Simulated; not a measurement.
# k-point convergence of GW for GeS (puckered monolayer (GeS type))

Aim: the G0W0 gap of GeS (puckered monolayer (GeS type)) on a series of meshes, at fixed bands and cutoff.

Calculated with an electronic-structure code; G0W0 on LDA, plane waves, PAW.

This is a report of a sequence of runs, with most program output left out.

## 1. The structure

The cell holds 4 atoms: 2 Ge and 2 S. Cell: a = 3.970 Å, b = 3.705 Å, c = 28.000 Å, α = 90.0°, β = 90.0°, γ = 90.0°. Vacuum lies along c.

The structure was relaxed with LDA. The runs that relaxed it are not among those shown. The default PAW set here is soft_2. Its files were made with PBE. The Coulomb interaction is cut off across the vacuum.

## 2. The 2×2×1 mesh

G0W0 replaces the xc potential by the self-energy, built once from these orbitals. Only a window of levels is corrected, while the sums run over the empty bands that the input names.

Input file input.yaml:

```yaml
crystal:
  lattice:
    - [3.9697421728, 0.0, 0.0]
    - [0.0, 3.7053960299, 0.0]
    - [0.0, 0.0, 28.0]
  atoms:
    - { symbol: Ge, position: [0.0914255249, 0.0, 0.5428873897] }
    - { symbol: S, position: [0.5085744751, 0.5, 0.5407494263] }
    - { symbol: Ge, position: [0.5914255249, 0.5, 0.4571126103] }
    - { symbol: S, position: [0.0085744751, 0.0, 0.4592505737] }
  periodic: [true, true, false]
kpoints:
  mp_grid: { grid: [2, 2, 1] }
hamiltonian:
  xc: lda
scf:
  occupations: { method: fixed }
gw:
  n_empty_bands: 501
  ecut_chi: 66.0
  qp_bands: [v2, c2]
  qp_kpoints: band_edges
  screening: { model: contour_deformation }
```

Run with:

```sh
$ dft run input.yaml --threads 3 --pin off --max-ram 92160MiB --backend cuda --events-out ev --progress --plain --runs-dir out --devices 1 --max-vram 13GiB  # rebuilt from the run's record
```

Wall time 13 s (1 × NVIDIA H100 80GB HBM3 (shared by 6 runs) with 3 threads of AMD EPYC 7R13 (Zen 3), shared host); peak memory 1.8 GiB.

Numbers from this step:

| Item | Value |
| --- | --- |
| bands summed | 521 |
| plane waves in the screening matrix | 533 |
| q-points in the mesh | 4 |
| G0W0 gap on the mesh | 1.881 eV |
| k of the valence top | -0.5, 0, 0 |
| k of the conduction bottom | 0, 0, 0 |
| starting gap on the mesh | 1.823 eV |
| Z at the valence top | 0.7159 |
| Z at the conduction bottom | 0.7522 |
| least direct G0W0 gap on the computed points | 2.076 eV |

The gap on the mesh goes from 1.82 eV to 1.88 eV, a correction of +0.06 eV. Between the two edge states, bare exchange in place of the xc potential would open the gap by 4.45 eV, and correlation takes back 4.39 eV.

## 3. The 4×4×1 mesh

A second mesh at equal bands and cutoff isolates the sampling error.

Edit input.yaml of step 2 so:

```diff
@@ -12,3 +12,3 @@
 kpoints:
-  mp_grid: { grid: [2, 2, 1] }
+  mp_grid: { grid: [4, 4, 1] }
 hamiltonian:
```

It took 41 s on 1 × NVIDIA H100 80GB HBM3 (shared by 6 runs) with 3 threads; peak memory 2.2 GiB; 72 s of CPU time.

This step gave:

```
bands summed                                 : 521
plane waves in the screening matrix          : 533
q-points in the mesh                         : 16
G0W0 gap on the mesh                         : 2.505 eV
k of the valence top                         : -0.5, 0, 0
k of the conduction bottom                   : 0, 0, 0
starting gap on the mesh                     : 1.886 eV
Z at the valence top                         : 0.7289
Z at the conduction bottom                   : 0.7534
least direct G0W0 gap on the computed points : 2.735 eV
```

Against the run with 2×2×1 mesh, 501 empty bands, screening to 66 eV, the gap moves by +0.62 eV, while the start moved by +0.06 eV.

## 4. The 6×6×1 mesh

Edit input.yaml of step 3 so:

```diff
@@ -12,3 +12,3 @@
 kpoints:
-  mp_grid: { grid: [4, 4, 1] }
+  mp_grid: { grid: [6, 6, 1] }
 hamiltonian:
```

Elapsed: 83 s, on 1 × NVIDIA H100 80GB HBM3 (shared by 6 runs) with 3 threads; peak memory 3 GiB.

Numbers from this step:

```
bands summed                                 : 521
plane waves in the screening matrix          : 533
G0W0 gap on the mesh                         : 2.081 eV
k of the valence top                         : 0.3333, 0, 0
k of the conduction bottom                   : 0, 0, 0
starting gap on the mesh                     : 1.510 eV
least direct G0W0 gap on the computed points : 2.409 eV
```

Against the run with 4×4×1 mesh, 501 empty bands, screening to 66 eV, the gap moves by −0.42 eV, while the start moved by −0.38 eV. A band edge is found at another k point on this mesh.

## 5. The 8×8×1 mesh

Edit input.yaml of step 4 so:

```diff
@@ -12,3 +12,3 @@
 kpoints:
-  mp_grid: { grid: [6, 6, 1] }
+  mp_grid: { grid: [8, 8, 1] }
 hamiltonian:
```

Run time: 2.8 min. Hardware: 1 × NVIDIA H100 80GB HBM3 (shared by 6 runs) with 3 threads; peak memory 3.8 GiB; 5.3 min of CPU time.

Numbers from this step:

| Property | Result |
| --- | --- |
| bands summed | 521 |
| plane waves in the screening matrix | 533 |
| G0W0 gap on the mesh | 1.877 eV |
| k of the valence top | 0.375, 0, 0 |
| k of the conduction bottom | 0, 0.375, 0 |
| starting gap on the mesh | 1.207 eV |
| least direct G0W0 gap on the computed points | 2.043 eV |

Against the run with 6×6×1 mesh, 501 empty bands, screening to 66 eV, the gap moves by −0.20 eV, while the start moved by −0.30 eV. A band edge is found at another k point on this mesh.

## 6. The meshes together

Times are wall times on 1 × NVIDIA H100 80GB HBM3 (shared by 6 runs) with 3 threads of AMD EPYC 7R13 (Zen 3), shared host, good to a factor of about two.

| mesh | points | irreducible | start (eV) | G0W0 (eV) | shift (eV) | mean of 1 + 4πα/V (set by the cell height) | time |
| --- | --- | --- | --- | --- | --- | --- | --- |
| 2×2×1 | 4 | 4 | 1.823 | 1.881 | +0.058 | 3.08 | 13 s |
| 4×4×1 | 16 | 9 | 1.886 | 2.505 | +0.619 | 2.72 | 41 s |
| 6×6×1 | 36 | 16 | 1.510 | 2.081 | +0.571 | 3.12 | 83 s |
| 8×8×1 | 64 | 25 | 1.207 | 1.877 | +0.671 | 3.33 | 2.8 min |

## 7. Results

```json
{
 "2×2×1": "1.881 eV (shift +0.058)",
 "4×4×1": "2.505 eV (shift +0.619)",
 "6×6×1": "2.081 eV (shift +0.571)",
 "8×8×1": "1.877 eV (shift +0.671)",
 "settings": "LDA start, 501 empty bands, 66 eV"
}
```

The shift is +0.06 eV on 2×2×1 and +0.67 eV on 8×8×1. On 8×8×1 the edges lie at (0.375, 0.000, 0.000) and (0.000, 0.375, 0.000), on 6×6×1 at (0.333, 0.000, 0.000) and Γ, so these two shifts belong to different pairs of states. The mean of 1 + 4πα/V (set by the cell height) ranges from 2.72 to 3.33 and ends at 3.33. The starting gap changes too, by 0.68 eV, since the meshes hold different points and converge the density differently. From 4 to 64 points the time grows 13-fold. Bands and cutoff are modest here, so the values stand off the basis limit. The mesh in the plane is coarse for a sheet; gap and any exciton binding can still move on denser ones. The many-body steps are scalar-relativistic: spin-orbit coupling is not in them.

[Paths, hosts, dates, memory and timing lines, banners, echoed tables and standing remarks are left out of the program output.]

[Logs are printed without paths, hosts, clocks, repeated set-up lines and the standing remarks that a program may print on its own settings, such as how far it seeks lower states.]

[Runs of the session that timed out or met a known fault of the program may be left out.]

[Cells called generated may have been cut or substituted from an entry of the Crystallography Open Database or the Materials Project.]

[Hosts, paths, dates, database ids (printed as entryN), source tags and the programs' standing remarks are cut or masked in the printed files.]
